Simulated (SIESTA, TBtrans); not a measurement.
# Transport through 2 layers of ZrN(001) between Ta(100) leads (relaxed at zero bias, lead layers held), first of a series, part 2 of 2

How does the conductance change along a series of junctions, the first being 2 layers of ZrN(001) between Ta(100) leads (relaxed at zero bias, lead layers held)? The current runs along the third cell vector; the first and last atoms are layers of the leads.

SIESTA 5.4.2 and TBtrans 5.4.2; PBE, numerical atomic orbitals (DZP), PseudoDojo norm-conserving files converted to PSML; Green functions with half-infinite leads (the session's first sound run).

So far, conductance (G₀): step 5 (transmission at zero bias, 16 atoms, case layers 2) 0.457. Also open channels of the lead: step 5 2.56.

## (7) T(E) at 0 V, 19 atoms, case layers 3

This step: PBE, numerical atomic orbitals (DZP), PseudoDojo norm-conserving files converted to PSML; Hamiltonian of the periodic cell between leads' self-energies (TBtrans 5.4.2).

Input file TBT.fdf:

```
TS.Voltage 0 eV
TBT.HS DEV.TSHS
%block TBT.k
  16 0 0 0.0
  0 16 0 0.0
  0 0 1 0.0
%endblock TBT.k
%block TBT.Contour.line
  from -1.02 eV to 1.02 eV
  delta 0.04 eV
  method mid-rule
%endblock TBT.Contour.line
TBT.T.Bulk true
TBT.DOS.Gf true
TBT.T.Eig 0
TBT.Elecs.Eta 0.0001 eV
%include DEV.fdf
```

Launch:

```bash
$ OMP_NUM_THREADS=1 mpirun -n 8 tbtrans TBT.fdf > s1.tbt0.out
```

Wall time 84 s (8 MPI ranks of Arm Neoverse N1, shared host); peak memory 0.44 GiB.

One spin. Transmission against energy, zero at the Fermi level:

| energy (eV) | transmission |
| --- | --- |
| -1.000 | 0.397 |
| -0.960 | 0.433 |
| -0.880 | 0.484 |
| -0.840 | 0.498 |
| -0.800 | 0.497 |
| -0.720 | 0.571 |
| -0.680 | 0.588 |
| -0.640 | 0.564 |
| -0.560 | 0.576 |
| -0.520 | 0.587 |
| -0.440 | 0.635 |
| -0.400 | 0.651 |
| -0.360 | 0.667 |
| -0.280 | 0.644 |
| -0.240 | 0.593 |
| -0.200 | 0.559 |
| -0.120 | 0.519 |
| -0.080 | 0.493 |
| -0.040 | 0.461 |
| 0.000 | 0.410 |
| 0.040 | 0.415 |
| 0.080 | 0.357 |
| 0.120 | 0.342 |
| 0.200 | 0.334 |
| 0.240 | 0.353 |
| 0.280 | 0.308 |
| 0.360 | 0.284 |
| 0.400 | 0.256 |
| 0.440 | 0.196 |
| 0.520 | 0.184 |
| 0.560 | 0.144 |
| 0.640 | 0.103 |
| 0.680 | 0.0589 |
| 0.720 | 0.0529 |
| 0.800 | 0.0660 |
| 0.840 | 0.0793 |
| 0.880 | 0.0934 |
| 0.960 | 0.0828 |
| 1.000 | 0.0889 |

The conductance is 0.425 G0, 6.9 % under that of the case layers 2. The layers next to the electrodes carry up to 6.7 times the density of states of their neighbours, as a mean over the energy window, which a clean join to the bulk electrodes would not give, so these densities of states aren't the junction's own. In two junctions of this kind that were run again with their own Hamiltonian in the electrode layers, the excess vanished and the conductance moved by 4 and 5 % (one of them with a smaller broadening too); single k-points can move more. Per area that is a resistance of 0.00334 Ω µm², or 2.79 fΩ m² once the contact resistance of the lead's 2.557 channels (thermal mean) is taken off.

## (8) Transmission at zero bias, 20 atoms, case layers 4

System of this step: 4 layers of ZrN(001) between Ta(100) leads as built, then relaxed. The cell holds 20 atoms: 12 Ta, 4 N and 4 Zr. Cell: a = 3.320 Å, b = 3.320 Å, c = 29.380 Å, α = 90.0°, β = 90.0°, γ = 90.0°. Regions: left electrode layer, 4 atoms (4 Ta); scattering region, 12 atoms (4 Ta, 4 N and 4 Zr); right electrode layer, 4 atoms (4 Ta). The structure's axis is c.

Changed here: layers 4. The self-consistent run for this step, of the same form as before, is left out; it ended after 29 cycles.

TBT.fdf is that of step 7.

Launch:

```bash
$ OMP_NUM_THREADS=1 mpirun -n 8 tbtrans TBT.fdf > s2.tbt0.out
```

Elapsed: 86 s, on 8 MPI ranks; peak memory 0.39 GiB.

One spin. Table of transmission by energy, zero at the Fermi level:

energy (eV), transmission and a bar from the least value:
```
   -1.000      0.363 ######################
   -0.920      0.410 #########################
   -0.880      0.446 ############################
   -0.800      0.409 #########################
   -0.720      0.429 ##########################
   -0.600      0.422 ##########################
   -0.520      0.480 ##############################
   -0.440      0.470 #############################
   -0.320      0.424 ##########################
   -0.240      0.403 #########################
   -0.160      0.381 #######################
   -0.040      0.292 #################
    0.000      0.284 ################
    0.040      0.291 #################
    0.160      0.248 ##############
    0.240      0.226 ############
    0.320      0.190 ##########
    0.440      0.178 #########
    0.520      0.154 #######
    0.600      0.103 ###
    0.720      0.058 
    0.800      0.054 
    0.920      0.059 
    1.000      0.122 #####
```

The conductance is 0.292 G0, 0.64 times that of the case layers 2. Per area that is a resistance of 0.00487 Ω µm², or 4.32 fΩ m² once the contact resistance of the lead's 2.557 channels (thermal mean) is taken off.

## (9) Transmission at zero bias, 23 atoms, case layers 5

System of this step: 5 layers of ZrN(001) between Ta(100) leads as built, then relaxed. The cell holds 23 atoms: 13 Ta, 5 N and 5 Zr. Cell: a = 3.320 Å, b = 3.320 Å, c = 33.280 Å, α = 90.0°, β = 90.0°, γ = 90.0°. Regions: left electrode layer, 4 atoms (4 Ta); scattering region, 15 atoms (5 Ta, 5 N and 5 Zr); right electrode layer, 4 atoms (4 Ta). The structure's axis is c.

Changed here: layers 5. The self-consistent run for this step, of the same form as before, is left out; it ended after 32 cycles.

TBT.fdf is that of step 8.

Launch:

```bash
$ OMP_NUM_THREADS=1 mpirun -n 8 tbtrans TBT.fdf > s3.tbt0.out
```

The job ended after 91 s (8 MPI ranks; peak memory 0.41 GiB).

One spin. Transmission against energy, zero at the Fermi level:

| energy (eV) | transmission |
| --- | --- |
| -1.000 | 0.349 |
| -0.960 | 0.374 |
| -0.920 | 0.357 |
| -0.880 | 0.335 |
| -0.800 | 0.331 |
| -0.720 | 0.325 |
| -0.640 | 0.332 |
| -0.600 | 0.381 |
| -0.560 | 0.386 |
| -0.520 | 0.331 |
| -0.440 | 0.313 |
| -0.360 | 0.310 |
| -0.320 | 0.295 |
| -0.240 | 0.285 |
| -0.160 | 0.278 |
| -0.120 | 0.289 |
| -0.040 | 0.279 |
| 0.000 | 0.262 |
| 0.040 | 0.270 |
| 0.120 | 0.247 |
| 0.160 | 0.250 |
| 0.240 | 0.254 |
| 0.320 | 0.307 |
| 0.360 | 0.313 |
| 0.440 | 0.261 |
| 0.520 | 0.203 |
| 0.600 | 0.137 |
| 0.640 | 0.114 |
| 0.720 | 0.0611 |
| 0.800 | 0.0493 |
| 0.880 | 0.0677 |
| 0.920 | 0.0573 |
| 0.960 | 0.0838 |
| 1.000 | 0.0717 |

The conductance is 0.269 G0, 0.59 times that of the case layers 2. The layers next to the electrodes carry up to 3.7 times the density of states of their neighbours, as a mean over the energy window, which a clean join to the bulk electrodes would not give, so these densities of states aren't the junction's own. In two junctions of this kind that were run again with their own Hamiltonian in the electrode layers, the excess vanished and the conductance moved by 4 and 5 % (one of them with a smaller broadening too); single k-points can move more. Per area that is a resistance of 0.00529 Ω µm², or 4.73 fΩ m² once the contact resistance of the lead's 2.557 channels (thermal mean) is taken off.

## (10) T(E) at 0 V, 24 atoms, case layers 6

System of this step: 6 layers of ZrN(001) between Ta(100) leads as built, then relaxed. The cell holds 24 atoms: 12 Ta, 6 N and 6 Zr. Its edges and angles: a = 3.320 Å, b = 3.320 Å, c = 33.860 Å, α = 90.0°, β = 90.0°, γ = 90.0°. Regions: left electrode layer, 4 atoms (4 Ta); scattering region, 16 atoms (4 Ta, 6 N and 6 Zr); right electrode layer, 4 atoms (4 Ta). The structure's axis is c.

Changed here: layers 6. The self-consistent run for this step, of the same form as before, is left out; it ended after 28 cycles.

TBT.fdf is that of step 9.

Launch:

```bash
$ OMP_NUM_THREADS=1 mpirun -n 8 tbtrans TBT.fdf > s4.tbt0.out
```

Wall time 94 s (8 MPI ranks); peak memory 0.41 GiB.

One spin. The transmission by energy, zero at the Fermi level:

| energy (eV) | transmission |
| --- | --- |
| -1.000 | 0.340 |
| -0.920 | 0.414 |
| -0.800 | 0.432 |
| -0.720 | 0.458 |
| -0.600 | 0.465 |
| -0.560 | 0.501 |
| -0.520 | 0.475 |
| -0.440 | 0.432 |
| -0.320 | 0.418 |
| -0.240 | 0.383 |
| -0.160 | 0.316 |
| -0.040 | 0.312 |
| 0.000 | 0.250 |
| 0.040 | 0.202 |
| 0.160 | 0.203 |
| 0.240 | 0.192 |
| 0.320 | 0.183 |
| 0.440 | 0.175 |
| 0.520 | 0.176 |
| 0.600 | 0.176 |
| 0.720 | 0.0571 |
| 0.800 | 0.0518 |
| 0.920 | 0.0653 |
| 0.960 | 0.0996 |
| 1.000 | 0.0832 |

The conductance is 0.255 G0, 0.56 times that of the case layers 2. Per area that is a resistance of 0.00558 Ω µm², or 5.03 fΩ m² once the contact resistance of the lead's 2.557 channels (thermal mean) is taken off.

## (11) Transmission at zero bias, 27 atoms, case layers 7

System of this step: 7 layers of ZrN(001) between Ta(100) leads as built, then relaxed. The cell holds 27 atoms: 13 Ta, 7 N and 7 Zr. Its edges and angles: a = 3.320 Å, b = 3.320 Å, c = 37.760 Å, α = 90.0°, β = 90.0°, γ = 90.0°. Regions: left electrode layer, 4 atoms (4 Ta); scattering region, 19 atoms (5 Ta, 7 N and 7 Zr); right electrode layer, 4 atoms (4 Ta). The structure's axis is c.

Changed here: layers 7. The self-consistent run for this step, of the same form as before, is left out; it ended after 36 cycles.

TBT.fdf is that of step 10.

Launch:

```bash
$ OMP_NUM_THREADS=1 mpirun -n 8 tbtrans TBT.fdf > s5.tbt0.out
```

Elapsed: 1.7 min, on 8 MPI ranks; peak memory 0.43 GiB.

One spin. Table of transmission by energy, zero at the Fermi level:

energy (eV), transmission and a bar from the least value:
```
   -1.000      0.401 ##############################
   -0.920      0.363 ###########################
   -0.800      0.368 ###########################
   -0.720      0.369 ###########################
   -0.600      0.353 ##########################
   -0.520      0.366 ###########################
   -0.440      0.351 #########################
   -0.320      0.368 ###########################
   -0.240      0.275 ##################
   -0.160      0.301 #####################
   -0.120      0.341 ########################
   -0.040      0.306 #####################
    0.000      0.252 ################
    0.040      0.288 ####################
    0.160      0.245 ################
    0.240      0.249 ################
    0.320      0.284 ###################
    0.400      0.325 #######################
    0.440      0.257 #################
    0.520      0.254 #################
    0.560      0.284 ###################
    0.600      0.228 ##############
    0.720      0.078 
    0.800      0.104 ###
    0.920      0.074 
    1.000      0.081 #
```

The conductance is 0.281 G0, 0.61 times that of the case layers 2. That is a thermal mean; T at the Fermi level itself gives 0.252 G0, and T(E) is not smooth near it. The layers next to the electrodes carry up to 7.7 times the density of states of their neighbours, as a mean over the energy window, which a clean join to the bulk electrodes would not give, so these densities of states aren't the junction's own. In two junctions of this kind that were run again with their own Hamiltonian in the electrode layers, the excess vanished and the conductance moved by 4 and 5 % (one of them with a smaller broadening too); single k-points can move more. Per area that is a resistance of 0.00507 Ω µm², or 4.51 fΩ m² once the contact resistance of the lead's 2.557 channels (thermal mean) is taken off.

## (12) The series together

The runs compared:

| case | conductance (G₀) |
| --- | --- |
| layers 2 | 0.4568 |
| layers 3 | 0.4255 |
| layers 4 | 0.2920 |
| layers 5 | 0.2692 |
| layers 6 | 0.2548 |
| layers 7 | 0.2805 |

The runs together. Table of transmission by energy, zero at the Fermi level:

| energy (eV) | layers 2 | layers 3 | layers 4 | layers 5 | layers 6 | layers 7 |
| --- | --- | --- | --- | --- | --- | --- |
| -1.000 | 0.403 | 0.397 | 0.363 | 0.349 | 0.340 | 0.401 |
| -0.880 | 0.466 | 0.484 | 0.446 | 0.335 | 0.432 | 0.352 |
| -0.840 | 0.449 | 0.498 | 0.419 | 0.339 | 0.440 | 0.359 |
| -0.720 | 0.444 | 0.571 | 0.429 | 0.325 | 0.458 | 0.369 |
| -0.560 | 0.391 | 0.576 | 0.426 | 0.386 | 0.501 | 0.365 |
| -0.440 | 0.477 | 0.635 | 0.470 | 0.313 | 0.432 | 0.351 |
| -0.280 | 0.583 | 0.644 | 0.433 | 0.305 | 0.375 | 0.323 |
| -0.240 | 0.599 | 0.593 | 0.403 | 0.285 | 0.383 | 0.275 |
| -0.160 | 0.554 | 0.533 | 0.381 | 0.278 | 0.316 | 0.301 |
| 0.000 | 0.429 | 0.410 | 0.284 | 0.262 | 0.250 | 0.252 |
| 0.160 | 0.432 | 0.325 | 0.248 | 0.250 | 0.203 | 0.245 |
| 0.280 | 0.429 | 0.308 | 0.202 | 0.290 | 0.179 | 0.263 |
| 0.440 | 0.349 | 0.196 | 0.178 | 0.261 | 0.175 | 0.257 |
| 0.560 | 0.309 | 0.144 | 0.122 | 0.144 | 0.157 | 0.284 |
| 0.720 | 0.159 | 0.0529 | 0.0576 | 0.0611 | 0.0571 | 0.0781 |
| 0.840 | 0.168 | 0.0793 | 0.0785 | 0.0734 | 0.0300 | 0.0586 |
| 1.000 | 0.256 | 0.0889 | 0.122 | 0.0717 | 0.0832 | 0.0807 |

## (13) Trend over the series

This step: conductance over a series of junctions (SIESTA post-processed).

The members are gathered to read the trend.

The conductance by layers:

| layers | conductance (G0 = 2e²/h, a cell) |
| --- | --- |
| 2.00 | 0.457 |
| 3.00 | 0.425 |
| 4.00 | 0.292 |
| 5.00 | 0.269 |
| 6.00 | 0.255 |
| 7.00 | 0.281 |

## (14) Summary of results

| Property | Result |
| --- | --- |
| conductance, layers 2 | 0.457 G₀ |
| conductance, layers 7 | 0.281 G₀ |
| largest force component left on a free atom in the relaxation shown, at its settings | 0.0813 eV/Å |

In words: The conductance goes from 0.457 to 0.281 G0 as the number of layers goes from 2 to 7, not monotonically: its largest value, 0.457 G0, lies at 2 and its least, 0.255 G0, at 6. In the case layers 2 the junction passes 18 % of what the lead's channels allow. In the case layers 3 T(E) doesn't run one way near the Fermi level; it lies from 0.36 to 0.49 within 0.08 eV. The transverse mesh and the energy step were not refined, so the conductance is not shown to be converged. The join to the bulk electrodes is poor in 4 of the transmission runs shown, as the density of states beside them shows, so differences of a few per cent between cases aren't significant. The film is strained to the lead's lattice, with one termination and registry. Spin-orbit coupling is left out. Of the session's 28 records, 17 are not shown: repeated electrode runs and relaxations, cycles of the same form as earlier ones, some side tests of settings, or summaries that rest on unsound runs.

[Logs are printed without paths, hosts, clocks, repeated set-up lines and the standing remarks that a program may print on its own settings, such as how far it seeks lower states.]

[Hosts, paths, dates, database ids (printed as entryN), source tags and the programs' standing remarks are cut or masked in the printed files.]
